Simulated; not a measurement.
# Al(111) / 3 × (3 Pd(111), 3 Al(111)) / Al(111): do interface resistances add?, part 2 of 2

Aim: resistance against the number of bilayers, first Al(111) / 3 × (3 Pd(111), 3 Al(111)) / Al(111).

unnamed code; plane-wave DFT, PBE, PAW files; ballistic transport by layer matching (Landauer), zero bias; PAW set soft_1.

So far. Step 2 (With 3 films): The lead's potential steps by 7.9 meV from period to period, small in itself. The program estimates the junction's conductance to 5.1 % from the k-mesh, 1 % from the leads' distance from neutral and 5.6 % from their steps.

## Step 3: With 4 films, bilayers 4

The stack now holds 4 films; the k-mesh follows the cell, and the energies span -0.27 to 0.27 eV.

System of this step: Al(111) / 4 × (3 Pd(111), 3 Al(111)) / Al(111). The cell holds 30 atoms: 18 Al and 12 Pd. Cell: a = 2.862 Å, b = 2.862 Å, c = 66.952 Å, α = 90.0°, β = 90.0°, γ = 120.0°. It derives from Al and Pd. Regions: lead, 9 atoms (9 Al); films, 21 atoms (12 Pd and 9 Al). The structure is stacked along c, and the current runs across the ab planes.

input.yaml reads:

```yaml
crystal:
  lattice:
    - [2.862347037, 0.0, 0.0]
    - [-1.4311735185, 2.4788652485, 0.0]
    - [0.0, 0.0, 66.9521778074]
  atoms:
    - { symbol: Al, position: [0.0, 0.0, 0.0174534768] }
    - { symbol: Al, position: [0.3333333333, 0.6666666667, 0.0523604305] }
    - { symbol: Al, position: [0.6666666667, 0.3333333333, 0.0872673842] }
    - { symbol: Al, position: [0.0, 0.0, 0.1221743379] }
    - { symbol: Pd, position: [0.3333333333, 0.6666666667, 0.1551142661] }
    - { symbol: Pd, position: [0.6666666667, 0.3333333333, 0.1860871689] }
    - { symbol: Pd, position: [0.0, 0.0, 0.2170600718] }
    - { symbol: Al, position: [0.3333333333, 0.6666666667, 0.25] }
    - { symbol: Al, position: [0.6666666667, 0.3333333333, 0.2849069537] }
    - { symbol: Al, position: [0.0, 0.0, 0.3198139074] }
    - { symbol: Pd, position: [0.3333333333, 0.6666666667, 0.3527538356] }
    - { symbol: Pd, position: [0.6666666667, 0.3333333333, 0.3837267384] }
    - { symbol: Pd, position: [0.0, 0.0, 0.4146996412] }
    - { symbol: Al, position: [0.3333333333, 0.6666666667, 0.4476395695] }
    - { symbol: Al, position: [0.6666666667, 0.3333333333, 0.4825465232] }
    - { symbol: Al, position: [0.0, 0.0, 0.5174534768] }
    - { symbol: Pd, position: [0.3333333333, 0.6666666667, 0.5503934051] }
    - { symbol: Pd, position: [0.6666666667, 0.3333333333, 0.5813663079] }
    - { symbol: Pd, position: [0.0, 0.0, 0.6123392107] }
    - { symbol: Al, position: [0.3333333333, 0.6666666667, 0.645279139] }
    - { symbol: Al, position: [0.6666666667, 0.3333333333, 0.6801860926] }
    - { symbol: Al, position: [0.0, 0.0, 0.7150930463] }
    - { symbol: Pd, position: [0.3333333333, 0.6666666667, 0.7480329746] }
    - { symbol: Pd, position: [0.6666666667, 0.3333333333, 0.7790058774] }
    - { symbol: Pd, position: [0.0, 0.0, 0.8099787802] }
    - { symbol: Al, position: [0.3333333333, 0.6666666667, 0.8429187085] }
    - { symbol: Al, position: [0.6666666667, 0.3333333333, 0.8778256621] }
    - { symbol: Al, position: [0.0, 0.0, 0.9127326158] }
    - { symbol: Al, position: [0.3333333333, 0.6666666667, 0.9476395695] }
    - { symbol: Al, position: [0.6666666667, 0.3333333333, 0.9825465232] }
kpoints:
  mp_grid: { grid: [15, 15, 1] }
hamiltonian:
  xc: pbe
  pseudopotentials: { kind: paw, paw: { folder: soft_1 } }
scf:
  occupations: { method: fermi_dirac, width: 0.1 }
output:
  transmission:
    leads: [[0, 1]]
    kmesh: [30, 30]
    e_range: [-0.27, 0.27]
    de: 0.036
  write_potential: true
  write_density: true
  volumetric_format: npy
```

Launch:

```sh
$ dft run input.yaml --threads 4 --pin off --max-ram 8192MiB --backend cpu --events-out ev --progress --plain --runs-dir out
```

Numbers of over 12 decimals in the logs are rounded to 6 here.

The program printed:

```text
[...]
Crystal: 30 atoms, lattice volume = 475.051 Å³
Basis set: ecut = 420 eV, 9343 PW (Γ)
Bands: 165, of which v1, the nominal top of the filled ones, is band 135 counted from 1 (134 counted from 0)
Symmetry: 12 space group operations
[...]
k-points: 27 of 225
[...]
--- Transmission ---
  basis      : 61 plane waves across, 92 finite elements along
  points     : 91, standing for a mesh of 30 x 30
[...]
filled         : 19.8 meV over the level at which it is neutral
    channels       : 1.354444e0 a spin
[...]
slowest decay  : 0.0623 /Å at (0.3000, 0.3000)
  junction   : crystal 0 to crystal 0, -0.70 to 63.92 Å
    transmission   : 5.090029e-1 a spin
[...]
resistance     : 1.0708e-3 Ω µm² beyond half of each lead's own
[key lines of the parts left out:]
SCF converged after 11 iterations
Free energy (F): -93354.866559 eV
Fermi energy:    12.296523 eV
```

Run time: 2.2 min. Hardware: 4 threads of AMD EPYC 7B13 (Zen 3), shared host; peak memory 2.5 GiB; 8.3 min of CPU time.

This step gave:

```
free energy                                                                : -93354.8666 eV
energy at zero smearing                                                    : -93354.5556 eV
Fermi energy                                                               : 12.30 eV
conductance of the junction                                                : 5.72e14 S/m²
junction conductance per cell                                              : 0.5240 G₀
estimated errors of the junction's conductance                             : 0.3, 0, 5.7, 7.3, 1 % (energy step, band edges, k-mesh, leads' steps, distance from neutral)
area resistance that the stack adds (contact term taken off, spin by spin) : 1.071 fΩ m²
```

Per spin. Table of transmission, zone mean by energy, zero at the Fermi level:

```
energy (eV)  transmission, zone mean
     -0.270                    0.521
     -0.234                    0.535
     -0.198                    0.527
     -0.162                    0.517
     -0.126                    0.541
     -0.090                    0.536
     -0.054                    0.542
     -0.018                    0.528
      0.018                    0.509
      0.054                    0.517
      0.090                    0.498
      0.126                    0.459
      0.162                    0.485
      0.198                    0.528
      0.234                    0.527
      0.270                    0.521
```

The conductance of the junction is 5.7e14 S/m², 1.6 % under the 5.8e14 S/m² of the last finished run, within the error estimates, leads' steps apart, of 5.1 and 5.7 %.

## Step 4: With 5 films, bilayers 5

The stack now holds 5 films; the k-mesh follows the cell, and the energies span -0.27 to 0.27 eV.

System of this step: Al(111) / 5 × (3 Pd(111), 3 Al(111)) / Al(111). The cell holds 36 atoms: 21 Al and 15 Pd. Cell: a = 2.862 Å, b = 2.862 Å, c = 80.185 Å, α = 90.0°, β = 90.0°, γ = 120.0°. It derives from Al and Pd. Regions: lead, 9 atoms (9 Al); films, 27 atoms (15 Pd and 12 Al). The structure is stacked along c, and the current runs across the ab planes.

input.yaml reads:

```yaml
crystal:
  lattice:
    - [2.862347037, 0.0, 0.0]
    - [-1.4311735185, 2.4788652485, 0.0]
    - [0.0, 0.0, 80.1845774055]
  atoms:
    - { symbol: Al, position: [0.0, 0.0, 0.0145732299] }
    - { symbol: Al, position: [0.3333333333, 0.6666666667, 0.0437196898] }
    - { symbol: Al, position: [0.6666666667, 0.3333333333, 0.0728661497] }
    - { symbol: Al, position: [0.0, 0.0, 0.1020126096] }
    - { symbol: Pd, position: [0.3333333333, 0.6666666667, 0.129516651] }
    - { symbol: Pd, position: [0.6666666667, 0.3333333333, 0.1553782738] }
    - { symbol: Pd, position: [0.0, 0.0, 0.1812398966] }
    - { symbol: Al, position: [0.3333333333, 0.6666666667, 0.208743938] }
    - { symbol: Al, position: [0.6666666667, 0.3333333333, 0.2378903979] }
    - { symbol: Al, position: [0.0, 0.0, 0.2670368577] }
    - { symbol: Pd, position: [0.3333333333, 0.6666666667, 0.2945408991] }
    - { symbol: Pd, position: [0.6666666667, 0.3333333333, 0.3204025219] }
    - { symbol: Pd, position: [0.0, 0.0, 0.3462641447] }
    - { symbol: Al, position: [0.3333333333, 0.6666666667, 0.3737681861] }
    - { symbol: Al, position: [0.6666666667, 0.3333333333, 0.402914646] }
    - { symbol: Al, position: [0.0, 0.0, 0.4320611059] }
    - { symbol: Pd, position: [0.3333333333, 0.6666666667, 0.4595651472] }
    - { symbol: Pd, position: [0.6666666667, 0.3333333333, 0.4854267701] }
    - { symbol: Pd, position: [0.0, 0.0, 0.5112883929] }
    - { symbol: Al, position: [0.3333333333, 0.6666666667, 0.5387924342] }
    - { symbol: Al, position: [0.6666666667, 0.3333333333, 0.5679388941] }
    - { symbol: Al, position: [0.0, 0.0, 0.597085354] }
    - { symbol: Pd, position: [0.3333333333, 0.6666666667, 0.6245893954] }
    - { symbol: Pd, position: [0.6666666667, 0.3333333333, 0.6504510182] }
    - { symbol: Pd, position: [0.0, 0.0, 0.676312641] }
    - { symbol: Al, position: [0.3333333333, 0.6666666667, 0.7038166824] }
    - { symbol: Al, position: [0.6666666667, 0.3333333333, 0.7329631423] }
    - { symbol: Al, position: [0.0, 0.0, 0.7621096021] }
    - { symbol: Pd, position: [0.3333333333, 0.6666666667, 0.7896136435] }
    - { symbol: Pd, position: [0.6666666667, 0.3333333333, 0.8154752663] }
    - { symbol: Pd, position: [0.0, 0.0, 0.8413368891] }
    - { symbol: Al, position: [0.3333333333, 0.6666666667, 0.8688409305] }
    - { symbol: Al, position: [0.6666666667, 0.3333333333, 0.8979873904] }
    - { symbol: Al, position: [0.0, 0.0, 0.9271338503] }
    - { symbol: Al, position: [0.3333333333, 0.6666666667, 0.9562803102] }
    - { symbol: Al, position: [0.6666666667, 0.3333333333, 0.9854267701] }
kpoints:
  mp_grid: { grid: [15, 15, 1] }
hamiltonian:
  xc: pbe
  pseudopotentials: { kind: paw, paw: { folder: soft_1 } }
scf:
  occupations: { method: fermi_dirac, width: 0.1 }
output:
  transmission:
    leads: [[0, 1]]
    kmesh: [30, 30]
    e_range: [-0.27, 0.27]
    de: 0.036
  write_potential: true
  write_density: true
  volumetric_format: npy
```

The program printed:

```text
[...]
Crystal: 36 atoms, lattice volume = 568.939 Å³
Basis set: ecut = 420 eV, 11163 PW (Γ)
Bands: 203, of which v1, the nominal top of the filled ones, is band 167 counted from 1 (166 counted from 0)
Symmetry: 12 space group operations
[...]
k-points: 27 of 225
[...]
--- Transmission ---
  basis      : 61 plane waves across, 111 finite elements along
  points     : 91, standing for a mesh of 30 x 30
[...]
filled         : 19.5 meV over the level at which it is neutral
    channels       : 1.354444e0 a spin
[...]
slowest decay  : 0.0624 /Å at (0.3000, 0.3000)
  junction   : crystal 0 to crystal 0, -0.70 to 77.15 Å
    transmission   : 5.176328e-1 a spin
[...]
resistance     : 1.0923e-3 Ω µm² beyond half of each lead's own
[key lines of the parts left out:]
SCF converged after 12 iterations
Free energy (F): -115887.317119 eV
Fermi energy:    12.487929 eV
```

It took 3.1 min on 4 threads; peak memory 3.6 GiB.

Numbers from this step:

| Property | Result |
| --- | --- |
| free energy | -115887.3171 eV |
| energy at zero smearing | -115886.9389 eV |
| Fermi energy | 12.49 eV |
| step of the lead's potential | 7.8 meV |
| estimated errors of the lead's conductance | 0, 3.8, 0.3 % (band edges, k-mesh, distance from neutral) |
| conductance of the junction | 5.65e14 S/m² |
| junction conductance per cell | 0.5176 G₀ |
| estimated errors of the junction's conductance | 0.9, 0.1, 5.7, 8.4, 1 % (energy step, band edges, k-mesh, leads' steps, distance from neutral) |
| area resistance that the stack adds (contact term taken off, spin by spin) | 1.092 fΩ m² |

Per spin. Transmission, zone mean against energy, zero at the Fermi level:

```
energy (eV)  transmission, zone mean
     -0.270                    0.508
     -0.234                    0.563
     -0.198                    0.522
     -0.162                    0.517
     -0.126                    0.535
     -0.090                    0.545
     -0.054                    0.552
     -0.018                    0.518
      0.018                    0.518
      0.054                    0.489
      0.090                    0.481
      0.126                    0.468
      0.162                    0.482
      0.198                    0.512
      0.234                    0.531
      0.270                    0.544
```

The conductance of the junction is 5.7e14 S/m², 1.2 % under the 5.7e14 S/m² of the last finished run, within the error estimates, leads' steps apart, of 5.7 and 5.7 %.

## Step 5: The ladder

Times are for 4 threads of AMD EPYC 7B13 (Zen 3), shared host. The runs compared:

| no. | bilayers | area resistance that the stack adds (contact term taken off, spin by spin) (fΩ m²) | conductance of the junction (S/m²) | time | memory (GiB) |
| --- | --- | --- | --- | --- | --- |
| 1 | 3 | 1.044 | 5.81e14 | 2.6 min | 1.7 |
| 2 | 4 | 1.071 | 5.72e14 | 2.2 min | 2.5 |
| 3 | 5 | 1.092 | 5.65e14 | 3.1 min | 3.6 |

## Step 6: With 4 films

A repeat with a deliberate mistake in the input, to see how the program answers it.

This step: plane-wave DFT, PBE, PAW files; ballistic transport by layer matching (Landauer), zero bias; changed: output.transmission.bias = [0.5], scf.max_iter = 60.

System of this step: Al(111) / 4 × (3 Pd(111), 3 Al(111)) / Al(111). The cell holds 30 atoms: 18 Al and 12 Pd. Its edges and angles: a = 2.862 Å, b = 2.862 Å, c = 66.952 Å, α = 90.0°, β = 90.0°, γ = 120.0°. It derives from Al and Pd. Regions: lead, 9 atoms (9 Al); films, 21 atoms (12 Pd and 9 Al). The structure is stacked along c, and the current runs across the ab planes.

input.yaml reads:

```yaml
crystal:
  lattice:
    - [2.862347037, 0.0, 0.0]
    - [-1.4311735185, 2.4788652485, 0.0]
    - [0.0, 0.0, 66.9521778074]
  atoms:
    - { symbol: Al, position: [0.0, 0.0, 0.0174534768] }
    - { symbol: Al, position: [0.3333333333, 0.6666666667, 0.0523604305] }
    - { symbol: Al, position: [0.6666666667, 0.3333333333, 0.0872673842] }
    - { symbol: Al, position: [0.0, 0.0, 0.1221743379] }
    - { symbol: Pd, position: [0.3333333333, 0.6666666667, 0.1551142661] }
    - { symbol: Pd, position: [0.6666666667, 0.3333333333, 0.1860871689] }
    - { symbol: Pd, position: [0.0, 0.0, 0.2170600718] }
    - { symbol: Al, position: [0.3333333333, 0.6666666667, 0.25] }
    - { symbol: Al, position: [0.6666666667, 0.3333333333, 0.2849069537] }
    - { symbol: Al, position: [0.0, 0.0, 0.3198139074] }
    - { symbol: Pd, position: [0.3333333333, 0.6666666667, 0.3527538356] }
    - { symbol: Pd, position: [0.6666666667, 0.3333333333, 0.3837267384] }
    - { symbol: Pd, position: [0.0, 0.0, 0.4146996412] }
    - { symbol: Al, position: [0.3333333333, 0.6666666667, 0.4476395695] }
    - { symbol: Al, position: [0.6666666667, 0.3333333333, 0.4825465232] }
    - { symbol: Al, position: [0.0, 0.0, 0.5174534768] }
    - { symbol: Pd, position: [0.3333333333, 0.6666666667, 0.5503934051] }
    - { symbol: Pd, position: [0.6666666667, 0.3333333333, 0.5813663079] }
    - { symbol: Pd, position: [0.0, 0.0, 0.6123392107] }
    - { symbol: Al, position: [0.3333333333, 0.6666666667, 0.645279139] }
    - { symbol: Al, position: [0.6666666667, 0.3333333333, 0.6801860926] }
    - { symbol: Al, position: [0.0, 0.0, 0.7150930463] }
    - { symbol: Pd, position: [0.3333333333, 0.6666666667, 0.7480329746] }
    - { symbol: Pd, position: [0.6666666667, 0.3333333333, 0.7790058774] }
    - { symbol: Pd, position: [0.0, 0.0, 0.8099787802] }
    - { symbol: Al, position: [0.3333333333, 0.6666666667, 0.8429187085] }
    - { symbol: Al, position: [0.6666666667, 0.3333333333, 0.8778256621] }
    - { symbol: Al, position: [0.0, 0.0, 0.9127326158] }
    - { symbol: Al, position: [0.3333333333, 0.6666666667, 0.9476395695] }
    - { symbol: Al, position: [0.6666666667, 0.3333333333, 0.9825465232] }
kpoints:
  mp_grid: { grid: [15, 15, 1] }
hamiltonian:
  xc: pbe
  pseudopotentials: { kind: paw, paw: { folder: soft_1 } }
scf:
  occupations: { method: fermi_dirac, width: 0.1 }
  max_iter: 60
output:
  transmission:
    leads: [[0, 1]]
    kmesh: [30, 30]
    e_range: [-0.27, 0.27]
    de: 0.036
    bias: [0.5]
  write_potential: true
  write_density: true
  volumetric_format: npy
```

The program printed:

```text
Error: YAML parse error: error: line 51 column 5: unknown field `bias`, expected one of leads, temperature, e_range, de, kmesh, mesh_tolerance, kpoints, reduced_basis
  --> <input>:51:5
   |
49 |     e_range: [-0.27, 0.27]
50 |     de: 0.036
51 |     bias: [0.5]
   |     ^ unknown field `bias`, expected one of leads, temperature, e_range, de, kmesh, mesh_tolerance, kpoints, reduced_basis
52 |   write_potential: true
53 |   write_density: true
   |
```

Wall time 0.03 s (4 threads); peak memory 0.03 GiB.

The input was rejected at the start.

The program's message: “Error: YAML parse error: error: line 51 column 5: unknown field `bias`, expected one of leads, temperature, e_range, de, kmesh, mesh_tolerance, kpoints, reduced_basis”

The change that led to it: output.transmission.bias = [0.5].

## Step 7: Outcome

* area resistance, 3 films: 1.04 fΩ m²
* area resistance, 4 films: 1.07 fΩ m²
* area resistance, 5 films: 1.09 fΩ m²

In words: The stack adds 1.0 fΩ m² with 3 films and 1.1 fΩ m² with 5. From 4 films on no step exceeds the two runs' error estimates together, so further interfaces add little that these runs resolve. Atoms sit on ideal sites and aren't relaxed. Pd(111) is stretched by 4.1 % in plane to fit Al(111), at its own atomic volume.

[Logs are printed without paths, hosts, clocks, repeated set-up lines and the standing remarks that a program may print on its own settings, such as how far it seeks lower states.]

[Hosts, paths, dates, database ids (printed as entryN), source tags and the programs' standing remarks are cut or masked in the printed files.]
